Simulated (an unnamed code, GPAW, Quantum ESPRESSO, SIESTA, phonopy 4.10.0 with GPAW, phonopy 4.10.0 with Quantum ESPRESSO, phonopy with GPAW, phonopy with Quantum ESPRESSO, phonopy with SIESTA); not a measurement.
**ZrSnSe3 (Pm-3m): modes at Γ in several programs**

Wanted: relaxed cell and Γ modes of ZrSnSe3 (Pm-3m), from more than one program.

Calculated with Quantum ESPRESSO 7.5; DFT LDA, plane waves, GBRV ultrasoft pseudopotentials (first level).

This is a report of a sequence of runs, with most program output left out.

The structure was built from a prototype and need not be the compound's stable phase.

### Step 1. The structure

Symmetry: Pm-3m, No. 221, cubic system. The conventional cell has a = 5.238 Å, b = 5.238 Å, c = 5.238 Å, α = 90.00°, β = 90.00°, γ = 90.00°. Nearest to Sn lie 12 Se at 3.70 Å. Zr has 6 Se at 2.62 Å nearest. Nearest to Se lie 2 Zr at 2.62 Å. Farther neighbours and most contacts between anions are not listed.

### Step 2. A first look

A cheap run with smearing and empty bands tells whether the crystal has a gap, which sets the smearing width and the k meshes later on.

This step: DFT PBEsol, scalar-relativistic, plane waves, PAW; PAW set soft_1 (unnamed code).

Contents of input.yaml:

```yaml
crystal:
  lattice:
    - [5.238, 0.0, 0.0]
    - [0.0, 5.238, 0.0]
    - [0.0, 0.0, 5.238]
  atoms:
    - { symbol: Sn, position: [0.0, 0.0, 0.0] }
    - { symbol: Zr, position: [0.5, 0.5, 0.5] }
    - { symbol: Se, position: [0.5, 0.5, 0.0] }
    - { symbol: Se, position: [0.5, 0.0, 0.5] }
    - { symbol: Se, position: [0.0, 0.5, 0.5] }
kpoints:
  mp_grid: { grid: [4, 4, 4] }
hamiltonian:
  xc: pbesol
  pseudopotentials: { kind: paw, paw: { folder: soft_1 }, xc_functional: pbe }
scf:
  occupations: { method: gaussian, width: 0.1 }
output:
  forces: true
  stress: true
  eigenvalues: true
```

On the command line:

```sh
dft run input.yaml --threads 4 --pin off --max-ram 9216MiB --backend cpu --events-out ev --progress --plain --runs-dir out
```

Wall time 1.1 s (4 threads of Arm Neoverse V2, shared host); peak memory 0.48 GiB; 3.9 s of CPU time.

Numbers from this step:

- pressure: -3.206 GPa
- volume per atom: 28.74 Å³
- gap on the k-mesh: 0 eV

No gap opens on this mesh, so smearing is kept; the start stands at -3.2 GPa.

### Step 3. Relaxing the cell, Quantum ESPRESSO LDA

A level has its own equilibrium cell, which is sought here; levels that aren't relaxed below take the first one's cell. Plane waves with GBRV ultrasoft potentials: the basis doesn't move with the atoms and converges with the cutoff.

This step: DFT LDA, plane waves, GBRV ultrasoft pseudopotentials (Quantum ESPRESSO 7.5).

Contents of relax.py:

```python
import os
import numpy as np
from ase.io import read, write
from ase.calculators.espresso import Espresso, EspressoProfile
from ase.constraints import FixSymmetry
from ase.optimize import BFGS
from ase.filters import FrechetCellFilter

def calculator(label):
    return Espresso(profile=EspressoProfile(command='mpirun -n 4 pw.x -nk 4', pseudo_dir=os.path.abspath('pseudo')), directory=label,
                    pseudopotentials={'Sn': 'Sn.upf', 'Zr': 'Zr.upf', 'Se': 'Se.upf'}, kpts=(8, 8, 8),
                    input_data=dict(ecutwfc=54.0, ecutrho=324.0, occupations='smearing', smearing='fd', degauss=0.00735, conv_thr=1e-10,
                                    mixing_beta=0.7, electron_maxstep=200, tprnfor=True, tstress=True, disk_io='none'))

atoms = read('POSCAR')
atoms.set_constraint(FixSymmetry(atoms, symprec=1e-3))
atoms.calc = calculator('relax')
opt = BFGS(FrechetCellFilter(atoms), trajectory='relax.traj')
if not opt.run(fmax=0.002, steps=80):
    raise RuntimeError('relaxation not converged')
print('cell', atoms.cell.cellpar().round(4), 'volume per atom', round(atoms.get_volume() / len(atoms), 4))
```

Contents of POSCAR:

```
Sn Zr Se
 1.0000000000000000
     5.2380000000000004    0.0000000000000000    0.0000000000000000
     0.0000000000000000    5.2380000000000004    0.0000000000000000
     0.0000000000000000    0.0000000000000000    5.2380000000000004
 Sn  Zr  Se 
   1   1   3
Direct
  0.0000000000000000  0.0000000000000000  0.0000000000000000
  0.5000000000000000  0.5000000000000000  0.5000000000000000
  0.5000000000000000  0.5000000000000000  0.0000000000000000
  0.5000000000000000  0.0000000000000000  0.5000000000000000
  0.0000000000000000  0.5000000000000000  0.5000000000000000
```

On the command line:

```sh
python relax.py
```

Relaxation path:

| step | energy less that of the first step (eV) | volume (Å³) |
| --- | --- | --- |
| 1 | 0.0000 | 143.71 |
| 2 | -0.0308 | 142.62 |
| 3 | -0.1608 | 131.61 |
| 4 | -0.1647 | 132.62 |
| 5 | -0.1646 | 132.55 |

| conventional cell, symmetrised | before | after | change |
| --- | --- | --- | --- |
| a (Å) | 5.238 | 5.099 | -2.7 % |
| b (Å) | 5.238 | 5.099 | -2.7 % |
| c (Å) | 5.238 | 5.099 | -2.7 % |
| volume (Å³/atom) | 28.74 | 26.51 | -7.8 % |

The relaxed structure:

```
CELL_PARAMETERS angstrom
5.09865 0.00000 0.00000
0.00000 5.09865 0.00000
0.00000 0.00000 5.09865
ATOMIC_POSITIONS crystal
Sn 0.00000 0.00000 0.00000
Zr 0.50000 0.50000 0.50000
Se 0.50000 0.50000 0.00000
Se 0.50000 0.00000 0.50000
Se 0.00000 0.50000 0.50000
```

Worked out from the results:

```yaml
volume_per_atom: 26.51 Å³
```

The cutoff is raised for this step, since the stress converges more slowly than the forces and a low one would shrink the cell.

### Step 4. Forces on displaced atoms, Quantum ESPRESSO LDA (own cell)

At the zone centre all cells move alike, so single atoms of the unit cell are moved, by 0.03 Å along the few directions that symmetry leaves unlike.

Contents of forces.py:

```python
import os
import numpy as np
from ase.io import read, write
from ase.calculators.espresso import Espresso, EspressoProfile
from glob import glob

def calculator(label):
    return Espresso(profile=EspressoProfile(command='mpirun -n 4 pw.x -nk 4', pseudo_dir=os.path.abspath('pseudo')), directory=label,
                    pseudopotentials={'Sn': 'Sn.upf', 'Zr': 'Zr.upf', 'Se': 'Se.upf'}, kpts=(8, 8, 8),
                    input_data=dict(ecutwfc=40.0, ecutrho=240.0, occupations='smearing', smearing='fd', degauss=0.00735, conv_thr=1e-10,
                                    mixing_beta=0.7, electron_maxstep=200, tprnfor=True, tstress=False, disk_io='none'))

forces = []
for name in sorted(glob('POSCAR-*')):
    atoms = read(name, format='vasp')
    atoms.calc = calculator(name.replace('POSCAR', 'disp'))
    forces.append(atoms.get_forces())
    print(name, 'energy', round(atoms.get_potential_energy(), 6), 'eV  largest force', round(float(abs(forces[-1]).max()), 5), 'eV/A', flush=True)
np.save('forces.npy', np.array(forces))
```

Contents of POSCAR:

```
Sn Zr Se
 1.0000000000000000
     5.0986458000000026    0.0000000000000000    0.0000000000000000
     0.0000000000000000    5.0986458000000026    0.0000000000000000
     0.0000000000000000    0.0000000000000000    5.0986458000000026
 Sn  Zr  Se 
   1   1   3
Direct
  0.0000000000000000  0.0000000000000000  0.0000000000000000
  0.5000000000000000  0.5000000000000000  0.5000000000000000
  0.5000000000000000  0.5000000000000000  0.0000000000000000
  0.5000000000000000  0.0000000000000000  0.5000000000000000
  0.0000000000000000  0.5000000000000000  0.5000000000000000
```

Contents of displace.py:

```python
import phonopy
from phonopy.interface.calculator import read_crystal_structure, write_supercells_with_displacements

cell, info = read_crystal_structure('POSCAR', interface_mode='vasp')
ph = phonopy.Phonopy(cell, supercell_matrix=[1, 1, 1], primitive_matrix='P')
ph.generate_displacements(distance=0.03)
write_supercells_with_displacements('vasp', ph.supercell, ph.supercells_with_displacements)
ph.save('phonopy_disp.yaml')
print(len(ph.supercells_with_displacements), 'displaced supercells of', len(ph.supercell), 'atoms')
```

On the command line:

```sh
python displace.py
python forces.py
```

The largest force components lie between 0.094 and 0.30 eV/Å. The forces are taken at 40 Ry, well under the cutoff of the relaxation, so they carry a larger basis error.

### Step 5. From forces to phonons, Quantum ESPRESSO LDA (own cell)

Forces over shifts give the constants, symmetry fills in the rest, and the drift of the forces is removed so that the acoustic modes vanish at Γ.

Contents of phonons.py:

```python
import numpy as np
import phonopy

ph = phonopy.load('phonopy_disp.yaml', produce_fc=False, is_nac=False)
f = np.load('forces.npy')
ph.forces = f - f.mean(axis=1, keepdims=True)
ph.produce_force_constants()
ph.symmetrize_force_constants()
ph.run_qpoints([[0, 0, 0]])
print('THz', np.round(ph.qpoints.frequencies[0], 3))
ph.set_irreps([0, 0, 0], degeneracy_tolerance=0.05)
ph.show_irreps()
```

On the command line:

```sh
python phonons.py
```

Worked out from the results:

```
highest optical zone-centre mode (no LO-TO term) : 262.6 cm⁻¹
lowest optical zone-centre mode                  : -110.3 cm⁻¹
```

No LO-TO term; unit eigenvectors of the mass-weighted matrix. Modes at Γ, with each element's share of the kinetic energy (negative means imaginary):

| mode | frequency (cm⁻¹) | symmetry | Sn % | Zr % | Se % |
| --- | --- | --- | --- | --- | --- |
| 1 | -110.3 | T1u | 52 | 2 | 46 |
| 2 | -110.3 | T1u | 52 | 2 | 46 |
| 3 | -110.3 | T1u | 52 | 2 | 46 |
| 4 | -86.0 | T2u | 0 | 0 | 100 |
| 5 | -86.0 | T2u | 0 | 0 | 100 |
| 6 | -86.0 | T2u | 0 | 0 | 100 |
| 7 | -63.0 | T1u | 21 | 53 | 26 |
| 8 | -63.0 | T1u | 21 | 53 | 26 |
| 9 | -63.0 | T1u | 21 | 53 | 26 |
| 10 | 0.0 | T1u | 27 | 20 | 53 |
| 11 | 0.0 | T1u | 27 | 20 | 53 |
| 12 | 0.0 | T1u | 27 | 20 | 53 |
| 13 | 262.6 | T1u | 0 | 25 | 75 |
| 14 | 262.6 | T1u | 0 | 25 | 75 |
| 15 | 262.6 | T1u | 0 | 25 | 75 |

Displacements in mode 2 (-110.3 cm⁻¹), the largest set to 1:
```
Sn1  1.00  0.08  0.03
Zr2  0.22  0.02  0.01
Se3 -0.81 -0.07  0.00
Se4 -0.81 -0.01 -0.02
Se5 -0.13 -0.07 -0.02
```

Displacements in mode 7 (-63.0 cm⁻¹), the largest set to 1:
```
Sn1 -0.56  0.00  0.00
Zr2  1.00  0.01 -0.01
Se3 -0.40  0.00  0.00
Se4 -0.40  0.00  0.00
Se5  0.49  0.00  0.00
```

The lowest optical mode at Γ is imaginary, 110i cm⁻¹.

### Step 6. The level's own cell, GPAW LDA

A level has its own equilibrium cell, which is sought here; levels that aren't relaxed below take the first one's cell. Plane waves don't move with the atoms and converge with the cutoff; the PAW setups add fixed atomic parts.

This step: DFT LDA, scalar-relativistic, plane waves, GPAW PAW setups (GPAW 26.7.0).

Contents of relax.py:

```python
import os
import numpy as np
from ase.io import read, write
from gpaw import GPAW, PW, FermiDirac
from ase.constraints import FixSymmetry
from ase.optimize import BFGS
from ase.filters import FrechetCellFilter

def calculator(label):
    return GPAW(mode=PW(650), xc='LDA', kpts={'size': (8, 8, 8), 'gamma': True}, occupations=FermiDirac(0.1),
                convergence={'forces': 1e-4, 'density': 1e-7}, maxiter=200, txt=label + '.txt')

atoms = read('POSCAR')
atoms.set_constraint(FixSymmetry(atoms, symprec=1e-3))
atoms.calc = calculator('relax')
opt = BFGS(FrechetCellFilter(atoms), trajectory='relax.traj')
if not opt.run(fmax=0.002, steps=80):
    raise RuntimeError('relaxation not converged')
print('cell', atoms.cell.cellpar().round(4), 'volume per atom', round(atoms.get_volume() / len(atoms), 4))
```

POSCAR is that of step 4.

On the command line:

```sh
mpirun -n 4 gpaw python relax.py
```

Little changed from the start: no atom moved by 0.005 Å and no cell edge by 0.1 %.

Numbers from this step:

* volume per atom: 26.53 Å³

Its volume is 0.1 % above that of the first level. The cutoff is raised for this step, since the stress converges more slowly than the forces and a low one would shrink the cell.

### Step 7. Displaced cells, GPAW LDA (own cell)

Contents of forces.py:

```python
import os
import numpy as np
from ase.io import read, write
from gpaw import GPAW, PW, FermiDirac
from glob import glob
from ase.parallel import parprint, world

def calculator(label):
    return GPAW(mode=PW(600), xc='LDA', kpts={'size': (8, 8, 8), 'gamma': True}, occupations=FermiDirac(0.1),
                convergence={'forces': 1e-4, 'density': 1e-7}, maxiter=200, txt=label + '.txt')

forces = []
for name in sorted(glob('POSCAR-*')):
    atoms = read(name, format='vasp')
    atoms.calc = calculator(name.replace('POSCAR', 'disp'))
    forces.append(atoms.get_forces())
    parprint(name, 'energy', round(atoms.get_potential_energy(), 6), 'eV  largest force', round(float(abs(forces[-1]).max()), 5), 'eV/A', flush=True)
if world.rank == 0:
    np.save('forces.npy', np.array(forces))
```

Contents of POSCAR:

```
Sn Zr Se
 1.0000000000000000
     5.0997891999999991    0.0000000000000000    0.0000000000000000
     0.0000000000000000    5.0997891999999991    0.0000000000000000
     0.0000000000000000    0.0000000000000000    5.0997891999999991
 Sn  Zr  Se 
   1   1   3
Direct
  0.0000000000000000  0.0000000000000000  0.0000000000000000
  0.5000000000000000  0.5000000000000000  0.5000000000000000
  0.5000000000000000  0.5000000000000000  0.0000000000000000
  0.5000000000000000  0.0000000000000000  0.5000000000000000
  0.0000000000000000  0.5000000000000000  0.5000000000000000
```

displace.py is that of step 4.

On the command line:

```sh
python displace.py
mpirun -n 4 gpaw python forces.py
```

Numbers from this step:

```
net force left over, by displaced cell : 0, 0, 0 eV/Å
```

The largest force components lie between 0.094 and 0.29 eV/Å.

### Step 8. Force constants by phonopy, GPAW LDA (own cell)

phonons.py is that of step 5.

On the command line:

```sh
python phonons.py
```

Worked out from the results:

* highest optical zone-centre mode (no LO-TO term): 257.2 cm⁻¹
* lowest optical zone-centre mode: -110.6 cm⁻¹

No LO-TO term; unit eigenvectors of the mass-weighted matrix. The modes at Γ (shares of kinetic energy by element, %) (negative means imaginary):

| mode | frequency (cm⁻¹) | symmetry | Sn % | Zr % | Se % |
| --- | --- | --- | --- | --- | --- |
| 1 | -110.6 | T1u | 52 | 2 | 46 |
| 2 | -110.6 | T1u | 52 | 2 | 46 |
| 3 | -110.6 | T1u | 52 | 2 | 46 |
| 4 | -85.4 | T2u | 0 | 0 | 100 |
| 5 | -85.4 | T2u | 0 | 0 | 100 |
| 6 | -85.4 | T2u | 0 | 0 | 100 |
| 7 | -62.8 | T1u | 21 | 54 | 25 |
| 8 | -62.8 | T1u | 21 | 54 | 25 |
| 9 | -62.8 | T1u | 21 | 54 | 25 |
| 10 | 0.0 | T1u | 27 | 20 | 53 |
| 11 | 0.0 | T1u | 27 | 20 | 53 |
| 12 | 0.0 | T1u | 27 | 20 | 53 |
| 13 | 257.2 | T1u | 0 | 24 | 76 |
| 14 | 257.2 | T1u | 0 | 24 | 76 |
| 15 | 257.2 | T1u | 0 | 24 | 76 |

The highest optical mode goes from 263 cm⁻¹ in the first level to 257 cm⁻¹, in a cell 0.1 % larger, which alone would push it that way.

### Step 9. Side by side: Quantum ESPRESSO LDA GBRV ultrasoft 40 (own cell) and GPAW LDA 600 (own cell)

Both runs label their modes, so like is set beside like.

Worked out from the results:

| Item | Value |
| --- | --- |
| root-mean-square difference | 2.74 cm⁻¹ |
| largest difference | 5.44 cm⁻¹ |

Optical modes, paired by symmetry label. Frequencies side by side, by row:

| q (reciprocal lattice) | mode | Quantum ESPRESSO LDA GBRV ultrasoft 40 (own cell) (cm⁻¹) | GPAW LDA 600 (own cell) (cm⁻¹) |
| --- | --- | --- | --- |
| 0 0 0 | 1 | -110.3 | -110.6 |
| 0 0 0 | 2 | -110.3 | -110.6 |
| 0 0 0 | 3 | -110.3 | -110.6 |
| 0 0 0 | 4 | -85.97 | -85.4 |
| 0 0 0 | 5 | -85.97 | -85.4 |
| 0 0 0 | 6 | -85.97 | -85.4 |
| 0 0 0 | 7 | -63.05 | -62.76 |
| 0 0 0 | 8 | -63.05 | -62.76 |
| 0 0 0 | 9 | -63.05 | -62.76 |
| 0 0 0 | 13 | 262.6 | 257.2 |
| 0 0 0 | 14 | 262.6 | 257.2 |
| 0 0 0 | 15 | 262.6 | 257.2 |

The largest difference on the solved modes is 5.4 cm⁻¹, 2.1 % of the first level's highest frequency, on a mode that goes from 263 to 257 cm⁻¹.

### Step 10. Relaxing the cell, SIESTA PBEsol DZP

A level has its own equilibrium cell, which is sought here; levels that aren't relaxed below take the first one's cell. Strictly confined atomic orbitals (DZP) keep the basis small; forces then carry an error of the basis and a ripple from the real-space grid.

This step: DFT PBEsol, numerical atomic orbitals (DZP), PseudoDojo norm-conserving pseudopotentials converted to PSML (SIESTA 5.4.2).

Contents of relax.py:

```python
import os
import numpy as np
from ase.io import read, write
from ase.units import Rydberg
from ase.calculators.siesta import Siesta
from ase.calculators.siesta.parameters import Species
from ase.constraints import FixSymmetry
from ase.optimize import BFGS
from ase.filters import FrechetCellFilter

def calculator(label):
    return Siesta(label='siesta', directory=label, command='mpirun -n 4 siesta < PREFIX.fdf > PREFIX.out', xc='PBEsol', basis_set='DZP',
                  energy_shift=0.02 * Rydberg, mesh_cutoff=800 * Rydberg, spin='non-polarized', pseudo_path=os.path.abspath('pseudo'), symlink_pseudos=True,
                  species=[Species(symbol=e, basis_set='DZP', pseudopotential=e + '.psml') for e in ['Sn', 'Zr', 'Se']],
                  fdf_arguments={'kgrid.MonkhorstPack': ['8 0 0 0.0', '0 8 0 0.0', '0 0 8 0.0'], 'SCF.DM.Tolerance': 1e-6, 'MaxSCFIterations': 200, 'SCF.MustConverge': True,
                                 'ElectronicTemperature': '0.1 eV', 'SCF.Mixer.Weight': 0.2, 'SCF.Mixer.History': 8, 'Diag.ParallelOverK': True,
                                 'Grid.CellSampling': ['0.5 0.5 0.0', '0.5 0.0 0.5', '0.0 0.5 0.5']})

atoms = read('POSCAR')
atoms.set_constraint(FixSymmetry(atoms, symprec=1e-3))
atoms.calc = calculator('relax')
opt = BFGS(FrechetCellFilter(atoms), trajectory='relax.traj')
if not opt.run(fmax=0.002, steps=80):
    raise RuntimeError('relaxation not converged')
print('cell', atoms.cell.cellpar().round(4), 'volume per atom', round(atoms.get_volume() / len(atoms), 4))
```

Contents of POSCAR:

```
Sn Zr Se
 1.0000000000000000
     5.0986458000000026    0.0000000000000000    0.0000000000000000
     0.0000000000000000    5.0986458000000026    0.0000000000000000
     0.0000000000000000    0.0000000000000000    5.0986458000000026
 Sn  Zr  Se 
   1   1   3
Direct
  0.0000000000000000  0.0000000000000000  0.0000000000000000
  0.5000000000000000  0.5000000000000000  0.5000000000000000
  0.5000000000000000  0.5000000000000000  0.0000000000000000
  0.5000000000000000  0.0000000000000000  0.5000000000000000
  0.0000000000000000  0.5000000000000000  0.5000000000000000
```

On the command line:

```sh
python relax.py
```

Step by step:

| step | energy less that of the first step (eV) | volume (Å³) |
| --- | --- | --- |
| 1 | 0.0000 | 132.55 |
| 2 | -0.0001 | 132.60 |
| 3 | -0.0005 | 133.09 |

| conventional cell, symmetrised | before | after | change |
| --- | --- | --- | --- |
| a (Å) | 5.099 | 5.106 | +0.1 % |
| b (Å) | 5.099 | 5.106 | +0.1 % |
| c (Å) | 5.099 | 5.106 | +0.1 % |
| volume (Å³/atom) | 26.51 | 26.62 | +0.4 % |

Final coordinates:

```
CELL_PARAMETERS angstrom
5.10562 0.00000 0.00000
0.00000 5.10562 0.00000
0.00000 0.00000 5.10562
ATOMIC_POSITIONS crystal
Sn 0.00000 0.00000 0.00000
Zr 0.50000 0.50000 0.50000
Se 0.50000 0.50000 0.00000
Se 0.50000 0.00000 0.50000
Se 0.00000 0.50000 0.50000
```

Worked out from the results:

| Item | Value |
| --- | --- |
| volume per atom | 26.62 Å³ |

Its volume is 0.4 % above that of the first level.

### Step 11. Forces on displaced atoms, SIESTA PBEsol DZP (own cell)

Contents of forces.py:

```python
import os
import numpy as np
from ase.io import read, write
from ase.units import Rydberg
from ase.calculators.siesta import Siesta
from ase.calculators.siesta.parameters import Species
from glob import glob

def calculator(label):
    return Siesta(label='siesta', directory=label, command='mpirun -n 4 siesta < PREFIX.fdf > PREFIX.out', xc='PBEsol', basis_set='DZP',
                  energy_shift=0.02 * Rydberg, mesh_cutoff=800 * Rydberg, spin='non-polarized', pseudo_path=os.path.abspath('pseudo'), symlink_pseudos=True,
                  species=[Species(symbol=e, basis_set='DZP', pseudopotential=e + '.psml') for e in ['Sn', 'Zr', 'Se']],
                  fdf_arguments={'kgrid.MonkhorstPack': ['8 0 0 0.0', '0 8 0 0.0', '0 0 8 0.0'], 'SCF.DM.Tolerance': 1e-6, 'MaxSCFIterations': 200, 'SCF.MustConverge': True,
                                 'ElectronicTemperature': '0.1 eV', 'SCF.Mixer.Weight': 0.2, 'SCF.Mixer.History': 8, 'Diag.ParallelOverK': True,
                                 'Grid.CellSampling': ['0.5 0.5 0.0', '0.5 0.0 0.5', '0.0 0.5 0.5']})

forces = []
for name in sorted(glob('POSCAR-*')):
    atoms = read(name, format='vasp')
    atoms.calc = calculator(name.replace('POSCAR', 'disp'))
    forces.append(atoms.get_forces())
    print(name, 'energy', round(atoms.get_potential_energy(), 6), 'eV  largest force', round(float(abs(forces[-1]).max()), 5), 'eV/A', flush=True)
np.save('forces.npy', np.array(forces))
```

Contents of POSCAR:

```
Sn Zr Se
 1.0000000000000000
     5.1056202999999991    0.0000000000000000    0.0000000000000000
     0.0000000000000000    5.1056202999999991    0.0000000000000000
     0.0000000000000000    0.0000000000000000    5.1056202999999991
 Sn  Zr  Se 
   1   1   3
Direct
  0.0000000000000000  0.0000000000000000  0.0000000000000000
  0.5000000000000000  0.5000000000000000  0.5000000000000000
  0.5000000000000000  0.5000000000000000  0.0000000000000000
  0.5000000000000000  0.0000000000000000  0.5000000000000000
  0.0000000000000000  0.5000000000000000  0.5000000000000000
```

displace.py is that of step 7.

On the command line:

```sh
python displace.py
python forces.py
```

Numbers from this step:

```
net force left over, by displaced cell : 5.20e-4, 3.60e-4, 2.70e-4 eV/Å
```

The largest force components lie between 0.11 and 0.35 eV/Å.

[end of part 1 of 2]

[Host names and launcher messages were left out of these logs when they were recorded.]

[Logs are printed without paths, hosts, clocks, repeated set-up lines and the standing remarks that a program may print on its own settings, such as how far it seeks lower states.]

[Hosts, paths, dates, database ids (printed as entryN), source tags and the programs' standing remarks are cut or masked in the printed files.]
